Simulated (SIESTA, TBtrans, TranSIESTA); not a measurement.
# 2 layers of 2H-MoS2 between Sc(111) leads, the lead typed as fcc: electron transport, part 2 of 4

Which level of theory is enough for the transmission of 2 layers of 2H-MoS2 between Sc(111) leads, the lead typed as fcc? The current runs along the third cell vector; the first and last atoms are layers of the leads.

SIESTA 5.4.2, TranSIESTA 5.4.2 and TBtrans 5.4.2; PBE, numerical atomic orbitals (DZP), PseudoDojo norm-conserving files converted to PSML; other levels are named step by step (the session's first sound run).

So far. Step 2 (The electrode): SIESTA lists orbital radii in bohr. The longest on the lead's atoms, 7.95 bohr, is 4.21 Å, so two such orbitals overlap up to 8.42 Å; the nearest atoms of layers two apart are 10.83 Å apart. The projectors of the pseudopotentials let the Hamiltonian reach a little farther than the overlap. Step 3 (The junction at zero bias, case PBE, DZP): The open region is not held to a fixed charge; it ends 1.1e-4 electron under neutrality, which is small.

## 4. Transmission at zero bias, case PBE, DZP

This step: PBE, numerical atomic orbitals (DZP), PseudoDojo norm-conserving files converted to PSML; open system by non-equilibrium Green functions (TBtrans 5.4.2).

T(E) comes from the Green function of the saved Hamiltonian with both leads attached, energy by energy.

TBT.fdf

```
TS.Voltage 0 eV
%block TBT.k
  16 0 0 0.0
  0 16 0 0.0
  0 0 1 0.0
%endblock TBT.k
%block TBT.Contour.line
  from -1.02 eV to 1.02 eV
  delta 0.04 eV
  method mid-rule
%endblock TBT.Contour.line
TBT.T.Bulk true
TBT.DOS.Gf true
TBT.T.Eig 0
TBT.Elecs.Eta 0.0001 eV
%include DEV.fdf
```

Command:

```console
$ OMP_NUM_THREADS=1 mpirun -n 4 tbtrans TBT.fdf > dzp.tbt0.out
```

The program printed:

```text
[set-up: chosen lines alone; mixer, timer, moment and ruler lines and repeats of a warning are left out throughout]
                           *  WELCOME TO TBtrans  *
reinit: Reading from file TBT.fdf
reinit: System Label: DEV
tbt: Number of transport k-points = 130
tbt: Electronic temperature (reference)             =  300.0000 K
tbt: No applied bias
tbt:           >> Electrodes <<
tbt: >> Left
tbt:   Chemical shift                               =    0.000000 eV
tbt:   Electronic temperature                       =  300.000000 K
tbt:   Electrode self-energy imaginary Eta          =  0.1000E-03 eV
tbt: >> Right
tbt:   Chemical shift                               =    0.000000 eV
tbt:   Electronic temperature                       =  300.000000 K
tbt:   Electrode self-energy imaginary Eta          =  0.1000E-03 eV
ts:              >> TBtrans contour <<
 Left principal cell is perfect!
 Right principal cell is perfect!
Region (13): [A]-device
  [ 4 -- 16 ]
  [ 1 -- 3 ]
  [ 4 -- 6 ]
  [ 17 -- 19 ]
  [ 14 -- 16 ]
Region (6): [TRI] device region
tbt: [memory] sum of electrode and sparse: 6.121 MB
tbt: Estimated file size of DEV.TBT.nc: 8.608 MB
[...]
Currents (ensure entire Fermi function window):
Left -> Right, V [V] / I [A]:  0.00000     V /  0.00000     A
Left -> Right, V [V] / P [W]:  0.00000     V /  0.00000     W
```

Wall time 37 s (4 MPI ranks of Arm Neoverse V2, shared host); peak memory 0.18 GiB.

Numbers from this step:

```
transmission at the Fermi level : 0.2582
open channels of the lead       : 1.065
conductance                     : 0.2462 G₀
conductance per area            : 2.06e14 S/m²
```

One spin. The transmission by energy, zero at the Fermi level:

```tsv
energy (eV)	transmission
-1.000	0.00398
-0.920	0.00946
-0.800	0.00210
-0.720	0.00139
-0.600	0.00157
-0.520	0.00100
-0.440	0.00136
-0.320	0.00642
-0.240	0.0157
-0.160	0.0302
-0.040	0.212
0.000	0.258
0.040	0.306
0.080	0.320
0.160	0.196
0.240	0.0533
0.320	0.109
0.360	0.126
0.440	0.116
0.520	0.114
0.600	0.132
0.720	0.206
0.800	0.254
0.920	0.252
1.000	0.237
```

At the mean Fermi level; k in fractions of b1, b2. Transmission by k, the first 40 of 130 rows:

```tsv
k1	k2	weight	t
-0.4375	2.24e-17	0.007812	3.66e-5
-0.375	-1.79e-17	0.007812	0.00607
-0.3125	6.69e-18	0.007812	0.3141
-0.25	-9.97e-18	0.007812	0.4192
-0.1875	-8.96e-18	0.007812	0.07357
-0.125	-4.99e-18	0.007812	9.81e-5
-0.0625	-2.49e-18	0.007812	3.44e-16
0	0	0.003906	1.20e-16
0.5	1.99e-17	0.003906	9.52e-6
-0.4375	0.0625	0.007812	1.80e-6
-0.375	0.0625	0.007812	0.003283
-0.3125	0.0625	0.007812	0.2198
-0.25	0.0625	0.007812	0.9529
-0.1875	0.0625	0.007812	0.346
-0.125	0.0625	0.007812	0.007045
-0.0625	0.0625	0.007812	5.54e-13
0	0.0625	0.007812	3.44e-16
0.0625	0.0625	0.007812	3.43e-16
0.125	0.0625	0.007812	5.58e-13
0.1875	0.0625	0.007812	0.007071
0.25	0.0625	0.007812	0.3467
0.3125	0.0625	0.007812	0.9537
0.375	0.0625	0.007812	0.2195
0.4375	0.0625	0.007812	0.003287
0.5	0.0625	0.007812	1.80e-6
-0.4375	0.125	0.007812	1.54e-5
-0.375	0.125	0.007812	0.006746
-0.3125	0.125	0.007812	0.2762
-0.25	0.125	0.007812	0.7509
-0.1875	0.125	0.007812	0.1902
-0.125	0.125	0.007812	0.1694
-0.0625	0.125	0.007812	0.007047
0	0.125	0.007812	9.81e-5
0.0625	0.125	0.007812	5.58e-13
0.125	0.125	0.007812	9.83e-5
0.1875	0.125	0.007812	0.007071
0.25	0.125	0.007812	0.1706
0.3125	0.125	0.007812	0.1912
0.375	0.125	0.007812	0.7452
0.4375	0.125	0.007812	0.2771
```

Mulliken DOS an atom, one spin over height of the atomic layer and energy from the Fermi level.

Ten even steps from '0' (0.00 states/eV) to '9' (1.15 states/eV), each cell a mean:
```
6671622617667
5670622607667
8881811818889
7561811816577
7660311306677
7661800816676
7662511526676
6563911936566
8552700725587
8693911939687
8792911929798
7991600619988
7780200208778
7770100107777
7760000006777
7850000005887
4420000002443
3320000002344
3320000002233
5430000003455
3330000003343
3330000003332
```
Columns: height of the atomic layer (Å) from 9.34 to 36.5 (not evenly spaced); rows upwards: energy from the Fermi level (eV) from -1 to 1.

One spin. The open channels of the lead by energy, zero at the Fermi level:

```tsv
energy (eV)	open channels of the lead
-1.000	0.773
-0.920	0.726
-0.800	0.725
-0.720	0.585
-0.600	0.565
-0.520	0.345
-0.440	0.573
-0.320	0.901
-0.240	1.09
-0.160	1.11
-0.040	1.16
0.000	1.06
0.040	1.11
0.160	0.854
0.240	0.916
0.320	0.790
0.440	1.01
0.520	1.01
0.600	1.10
0.720	1.15
0.800	1.31
0.920	1.15
1.000	1.15
```

One spin; device region. Table of density of states, device by energy, zero at the Fermi level; read off at these points:

```tsv
energy (eV)	density of states, device (states/eV)
-1.000	2.73
-0.920	2.93
-0.800	5.06
-0.720	2.50
-0.600	3.19
-0.520	2.61
-0.440	4.04
-0.320	6.08
-0.240	6.41
-0.160	6.92
-0.040	9.82
0.000	10.3
0.040	10.1
0.160	10.0
0.240	6.90
0.320	8.99
0.440	7.77
0.520	9.70
0.600	7.31
0.720	9.47
0.800	11.0
0.920	7.91
1.000	8.61
```

The conductance is 0.246 G0. By hand: With G0 = 2e²/h = 77.48 µS, G = 0.246 × 77.48 µS = 19.1 µS, a resistance of 52.4 kΩ a cell. Per area that is a resistance of 0.00484 Ω µm², or 3.76 fΩ m² once the contact resistance of the lead's 1.098 channels (thermal mean) is taken off.

## 5. The junction at zero bias, case basis SZP

This step: PBE, numerical atomic orbitals (SZP), PseudoDojo norm-conserving files converted to PSML; open system by non-equilibrium Green functions (TranSIESTA 5.4.2).

Changed here: basis SZP. A smaller basis is cheaper as a rule and a larger one more complete; the conductance shows what that is worth. The electrode was run again at this level first.

DEV.fdf

```
SystemLabel DEV
NumberOfAtoms 19
NumberOfSpecies 3
%block ChemicalSpeciesLabel
  1 21 Sc
  2 16 S
  3 42 Mo
%endblock ChemicalSpeciesLabel
LatticeConstant 1.0 Ang
%block LatticeVectors
  3.266833 0.000000 0.000000
  1.633417 2.829161 0.000000
  0.000000 0.000000 45.848299
%endblock LatticeVectors
AtomicCoordinatesFormat Ang
%block AtomicCoordinatesAndAtomicSpecies
  0.000000 0.000000 1.333679 1
  1.633417 0.943054 4.001037 1
  3.266833 1.886107 6.668396 1
  0.000000 0.000000 9.335754 1
  1.633417 0.943054 12.003112 1
  3.266833 1.886107 14.670470 1
  0.000000 0.000000 16.970470 2
  1.633417 0.943054 18.530470 3
  0.000000 0.000000 20.090470 2
  1.633417 0.943054 23.090470 2
  0.000000 0.000000 24.650470 3
  1.633417 0.943054 26.210470 2
  3.266833 1.886107 28.510470 1
  0.000000 0.000000 31.177829 1
  1.633417 0.943054 33.845187 1
  3.266833 1.886107 36.512545 1
  0.000000 0.000000 39.179903 1
  1.633417 0.943054 41.847262 1
  3.266833 1.886107 44.514620 1
%endblock AtomicCoordinatesAndAtomicSpecies
XC.Functional GGA
XC.Authors PBE
PAO.BasisSize SZP
PAO.EnergyShift 0.01 Ry
PAO.SplitNorm 0.15
Mesh.Cutoff 300 Ry
ElectronicTemperature 300 K
Spin non-polarized
MaxSCFIterations 200
SCF.MustConverge true
SCF.DM.Tolerance 0.002
SCF.H.Tolerance 0.03 eV
TS.SCF.DM.Tolerance 0.0001
TS.SCF.H.Tolerance 2.205e-04 Ry
SCF.Mixer.Method Pulay
SCF.Mixer.Weight 0.05
SCF.Mixer.History 10
WriteMullikenPop 1
%block kgrid.MonkhorstPack
  8 0 0 0.0
  0 8 0 0.0
  0 0 2 0.0
%endblock kgrid.MonkhorstPack
%block TS.Elecs
  Left
  Right
%endblock TS.Elecs
%block TS.Elec.Left
  HS ELEC.TSHS
  DM-init bulk
  chemical-potential Left
  semi-inf-direction -A3
  electrode-position 1
  bulk true
  Eta 0.0001 eV
  Out-of-core true
  tbt.Out-of-core false
%endblock TS.Elec.Left
%block TS.Elec.Right
  HS ELEC.TSHS
  DM-init bulk
  chemical-potential Right
  semi-inf-direction +A3
  electrode-position end -1
  bulk true
  Eta 0.0001 eV
  Out-of-core true
  tbt.Out-of-core false
%endblock TS.Elec.Right
%block TS.ChemPots
  Left
  Right
%endblock TS.ChemPots
%block TS.ChemPot.Left
  mu V/2
  contour.eq
    begin
      C-Left
      T-Left
    end
%endblock TS.ChemPot.Left
%block TS.Contour.C-Left
  part circle
  from -80.0 eV + V/2 to -10 kT + V/2
  points 40
  method g-legendre
%endblock TS.Contour.C-Left
%block TS.Contour.T-Left
  part tail
  from prev to inf
  points 10
  method g-fermi
%endblock TS.Contour.T-Left
%block TS.ChemPot.Right
  mu -V/2
  contour.eq
    begin
      C-Right
      T-Right
    end
%endblock TS.ChemPot.Right
%block TS.Contour.C-Right
  part circle
  from -80.0 eV - V/2 to -10 kT - V/2
  points 40
  method g-legendre
%endblock TS.Contour.C-Right
%block TS.Contour.T-Right
  part tail
  from prev to inf
  points 10
  method g-fermi
%endblock TS.Contour.T-Right
TS.Elecs.Neglect.Principal true
TS.Contours.Eq.Pole 2.5 eV
%block TS.Contours.nEq
  neq
%endblock TS.Contours.nEq
%block TS.Contour.nEq.neq
  part line
  from -|V|/2 - 5 kT to |V|/2 + 5 kT
  delta 0.02 eV
  method mid-rule
%endblock TS.Contour.nEq.neq
Diag.ParallelOverK true
SaveElectrostaticPotential true
DM.UseSaveDM true
SolutionMethod transiesta
TS.Voltage 0 eV
TS.SCF.dQ.Converge false
TS.Contours.nEq.Eta 0.005 eV
```

Command:

```console
$ OMP_NUM_THREADS=1 mpirun -n 4 siesta DEV.fdf > szp.scf0.out
```

The program printed:

```text
[...]
initatomlists: Number of atoms, orbitals, and projectors:     19   231   342
siesta: k-grid: Number of k-points = 77
ts: Voltage                                         =    0.0000 Volts
Attempting to read DM, EDM from TSDE file... Failed...
Attempting to read DM from file... Failed...
InitMesh: MESH = 30 x 30 x 480 = 432000
[...]
iscf     Eharris(eV)        E_KS(eV)     FreeEng(eV)     dDmax    Ef(eV) dHmax(eV)
[...]
ts-scf:   20   -25413.809811   -25413.807991   -25413.807991  0.000052 -5.403107  0.009447
[...]
ts-scf:   22   -25413.805432   -25413.806774   -25413.806774  0.000019 -5.403107  0.004354
ts-q:   128.620    32.622     0.380    32.622     0.378 -0.725E-03
ts-scf:   23   -25413.806479   -25413.806623   -25413.806623  0.000007 -5.403107  0.001054
[...]
SCF Convergence by DM+H criterion
max |DM_out - DM_in|         :     0.0000074128
max |H_out - H_in|      (eV) :     0.0010537384
     Q(TS) - Q(dev)          :    -0.0007245266
SCF cycle converged after 23 iterations
Total charge                  [Q]  :    194.99928
Excess charge                [dQ]  : -7.24527E-04
siesta:         Total =  -22136.224332
siesta:         Fermi =      -5.403107
Job completed
```

Elapsed: 2 min, on 4 MPI ranks; peak memory 0.95 GiB.

The open region is not held to a fixed charge; it ends 7.2e-4 electron under neutrality, which is small. The largest force on an atom between the electrode layers and over 3 Å from them is 1.1 eV/Å, so this geometry lies well off its minimum at this level.

## 6. Transmission at zero bias, case basis SZP

This step: PBE, numerical atomic orbitals (SZP), PseudoDojo norm-conserving files converted to PSML; open system by non-equilibrium Green functions (TBtrans 5.4.2).

TBT.fdf is that of step 4.

Command:

```console
$ OMP_NUM_THREADS=1 mpirun -n 4 tbtrans TBT.fdf > szp.tbt0.out
```

The program printed:

```text
[set-up: chosen lines alone; mixer, timer, moment and ruler lines and repeats of a warning are left out throughout]
                           *  WELCOME TO TBtrans  *
reinit: Reading from file TBT.fdf
reinit: System Label: DEV
tbt: Number of transport k-points = 130
tbt: Electronic temperature (reference)             =  300.0000 K
tbt: No applied bias
tbt:           >> Electrodes <<
tbt: >> Left
tbt:   Chemical shift                               =    0.000000 eV
tbt:   Electronic temperature                       =  300.000000 K
[...]
tbt:   Electronic temperature                       =  300.000000 K
tbt:   Electrode self-energy imaginary Eta          =  0.1000E-03 eV
ts:              >> TBtrans contour <<
 Left principal cell is perfect!
 Right principal cell is perfect!
Region (13): [A]-device
  [ 4 -- 16 ]
  [ 1 -- 3 ]
  [ 4 -- 6 ]
  [ 17 -- 19 ]
  [ 14 -- 16 ]
Region (6): [TRI] device region
tbt: [memory] sum of electrode and sparse: 3.724 MB
tbt: Estimated file size of DEV.TBT.nc: 5.927 MB
[...]
Currents (ensure entire Fermi function window):
Left -> Right, V [V] / I [A]:  0.00000     V /  0.00000     A
Left -> Right, V [V] / P [W]:  0.00000     V /  0.00000     W
```

Wall time 14 s (4 MPI ranks); peak memory 0.18 GiB.

One spin. The transmission by energy, zero at the Fermi level:

```tsv
energy (eV)	transmission
-1.000	0.00377
-0.960	0.00535
-0.880	0.00823
-0.840	0.00165
-0.800	0.00189
-0.720	0.00129
-0.680	0.00137
-0.640	0.00132
-0.560	0.00165
-0.520	2.6e-5
-0.440	0.00168
-0.400	0.00293
-0.360	0.00580
-0.280	0.00663
-0.240	0.0100
-0.200	0.0171
-0.120	0.0704
-0.080	0.0924
-0.040	0.219
0.000	0.263
0.040	0.321
0.080	0.308
0.120	0.300
0.200	0.0992
0.240	0.0772
0.280	0.0869
0.320	0.123
0.360	0.116
0.400	0.0901
0.440	0.0788
0.520	0.0673
0.560	0.0763
0.640	0.101
0.680	0.129
0.720	0.138
0.800	0.217
0.840	0.234
0.880	0.216
0.960	0.241
1.000	0.224
```

The conductance is 0.251 G0, 1.8 % over that of the case PBE, DZP. Per area that is a resistance of 0.00476 Ω µm², or 3.68 fΩ m² once the contact resistance of the lead's 1.110 channels (thermal mean) is taken off.

## 7. Self-consistent junction, 0 V, case functional LDA

This step: LDA, numerical atomic orbitals (DZP), PseudoDojo norm-conserving files converted to PSML; open system by non-equilibrium Green functions (TranSIESTA 5.4.2).

Changed here: functional LDA. The functional moves the levels of the channel against the Fermi level. The electrode was run again at this level first.

Edit DEV.fdf of step 5 so:

```diff
@@ -36,5 +36,5 @@
 %endblock AtomicCoordinatesAndAtomicSpecies
-XC.Functional GGA
-XC.Authors PBE
-PAO.BasisSize SZP
+XC.Functional LDA
+XC.Authors PW92
+PAO.BasisSize DZP
 PAO.EnergyShift 0.01 Ry
```

Command:

```console
$ OMP_NUM_THREADS=1 mpirun -n 4 siesta DEV.fdf > lda.scf0.out
```

The program printed:

```text
[...]
initatomlists: Number of atoms, orbitals, and projectors:     19   337   342
siesta: k-grid: Number of k-points = 77
ts: Voltage                                         =    0.0000 Volts
Attempting to read DM, EDM from TSDE file... Failed...
Attempting to read DM from file... Failed...
InitMesh: MESH = 30 x 30 x 480 = 432000
[...]
iscf     Eharris(eV)        E_KS(eV)     FreeEng(eV)     dDmax    Ef(eV) dHmax(eV)
[...]
ts-scf:   42   -25374.394122   -25374.401599   -25374.401599  0.000535 -5.575069  0.005675
[...]
ts-scf:   44   -25374.391737   -25374.396400   -25374.396400  0.000174 -5.575069  0.002409
ts-q:   128.348    32.350     0.652    32.350     0.651  0.278E-04
ts-scf:   45   -25374.396216   -25374.396294   -25374.396294  0.000075 -5.575069  0.002313
[...]
SCF Convergence by DM+H criterion
max |DM_out - DM_in|         :     0.0000754225
max |H_out - H_in|      (eV) :     0.0023132938
     Q(TS) - Q(dev)          :     0.0000278346
SCF cycle converged after 45 iterations
Total charge                  [Q]  :    195.00003
Excess charge                [dQ]  :  2.78346E-05
siesta:         Total =  -22135.081699
siesta:         Fermi =      -5.575069
Job completed
```

It took 5.5 min on 4 MPI ranks; peak memory 1.1 GiB.

The open region is not held to a fixed charge; it ends 2.8e-5 electron over neutrality, which is small.

## 8. Transmission at zero bias, case functional LDA

This step: LDA, numerical atomic orbitals (DZP), PseudoDojo norm-conserving files converted to PSML; open system by non-equilibrium Green functions (TBtrans 5.4.2).

TBT.fdf is that of step 6.

Command:

```console
$ OMP_NUM_THREADS=1 mpirun -n 4 tbtrans TBT.fdf > lda.tbt0.out
```

The program printed:

```text
[set-up: chosen lines alone; mixer, timer, moment and ruler lines and repeats of a warning are left out throughout]
                           *  WELCOME TO TBtrans  *
reinit: Reading from file TBT.fdf
reinit: System Label: DEV
tbt: Number of transport k-points = 130
tbt: Electronic temperature (reference)             =  300.0000 K
tbt: No applied bias
tbt:           >> Electrodes <<
tbt: >> Left
tbt:   Chemical shift                               =    0.000000 eV
tbt:   Electronic temperature                       =  300.000000 K
[...]
tbt:   Electronic temperature                       =  300.000000 K
tbt:   Electrode self-energy imaginary Eta          =  0.1000E-03 eV
ts:              >> TBtrans contour <<
 Left principal cell is perfect!
 Right principal cell is perfect!
Region (13): [A]-device
  [ 4 -- 16 ]
  [ 1 -- 3 ]
  [ 4 -- 6 ]
  [ 17 -- 19 ]
  [ 14 -- 16 ]
Region (6): [TRI] device region
tbt: [memory] sum of electrode and sparse: 6.242 MB
tbt: Estimated file size of DEV.TBT.nc: 8.608 MB
[...]
Currents (ensure entire Fermi function window):
Left -> Right, V [V] / I [A]:  0.00000     V /  0.00000     A
Left -> Right, V [V] / P [W]:  0.00000     V /  0.00000     W
```

Wall time 38 s (4 MPI ranks); peak memory 0.18 GiB.

One spin. Table of transmission by energy, zero at the Fermi level:

```tsv
energy (eV)	transmission
-1.000	0.00522
-0.920	0.00666
-0.800	0.00278
-0.720	0.00179
-0.600	0.00229
-0.520	9.9e-6
-0.440	1.0e-3
-0.320	0.00718
-0.240	0.0262
-0.160	0.0388
-0.040	0.206
0.000	0.268
0.040	0.309
0.080	0.312
0.160	0.156
0.240	0.0999
0.320	0.125
0.360	0.149
0.440	0.130
0.520	0.115
0.600	0.116
0.720	0.247
0.800	0.296
0.920	0.224
1.000	0.231
```

The conductance is 0.252 G0, 2.5 % over that of the case PBE, DZP. Per area that is a resistance of 0.00473 Ω µm², or 3.60 fΩ m² once the contact resistance of the lead's 1.062 channels (thermal mean) is taken off.

## 9. Self-consistent junction, 0 V, case basis TZP

This step: PBE, numerical atomic orbitals (TZP), PseudoDojo norm-conserving files converted to PSML; open system by non-equilibrium Green functions (TranSIESTA 5.4.2).

Changed here: basis TZP. A smaller basis is cheaper as a rule and a larger one more complete; the conductance shows what that is worth. The electrode was run again at this level first.

Edit DEV.fdf of step 7 so:

```diff
@@ -36,5 +36,5 @@
 %endblock AtomicCoordinatesAndAtomicSpecies
-XC.Functional LDA
-XC.Authors PW92
-PAO.BasisSize DZP
+XC.Functional GGA
+XC.Authors PBE
+PAO.BasisSize TZP
 PAO.EnergyShift 0.01 Ry
```

Command:

```console
$ OMP_NUM_THREADS=1 mpirun -n 4 siesta DEV.fdf > tzp.scf0.out
```

The program printed:

```text
[...]
initatomlists: Number of atoms, orbitals, and projectors:     19   443   342
siesta: k-grid: Number of k-points = 77
ts: Voltage                                         =    0.0000 Volts
Attempting to read DM, EDM from TSDE file... Failed...
Attempting to read DM from file... Failed...
InitMesh: MESH = 30 x 30 x 480 = 432000
[...]
iscf     Eharris(eV)        E_KS(eV)     FreeEng(eV)     dDmax    Ef(eV) dHmax(eV)
[...]
ts-scf:  131   -25411.756775   -25411.751743   -25411.751743  0.000621 -5.474691  0.003026
[...]
ts-scf:  133   -25411.753713   -25411.752809   -25411.752809  0.000131 -5.474691  0.001578
ts-q:   128.349    32.351     0.650    32.351     0.650  0.247E-03
ts-scf:  134   -25411.753256   -25411.753060   -25411.753060  0.000057 -5.474691  0.001243
[...]
SCF Convergence by DM+H criterion
max |DM_out - DM_in|         :     0.0000571773
max |H_out - H_in|      (eV) :     0.0012432085
     Q(TS) - Q(dev)          :     0.0002474961
SCF cycle converged after 134 iterations
Total charge                  [Q]  :    195.00025
Excess charge                [dQ]  :  2.47496E-04
siesta:         Total =  -22139.367877
siesta:         Fermi =      -5.474691
Job completed
```

It took 20 min on 4 MPI ranks; peak memory 1.3 GiB.

The open region is not held to a fixed charge; it ends 2.5e-4 electron over neutrality, which is small.

[end of part 2 of 4]

[Logs are printed without paths, hosts, clocks, repeated set-up lines and the standing remarks that a program may print on its own settings, such as how far it seeks lower states.]

[Hosts, paths, dates, database ids (printed as entryN), source tags and the programs' standing remarks are cut or masked in the printed files.]

[The hand estimate by Mott's formula is printed only where it lies within 25 % of the full integral.]
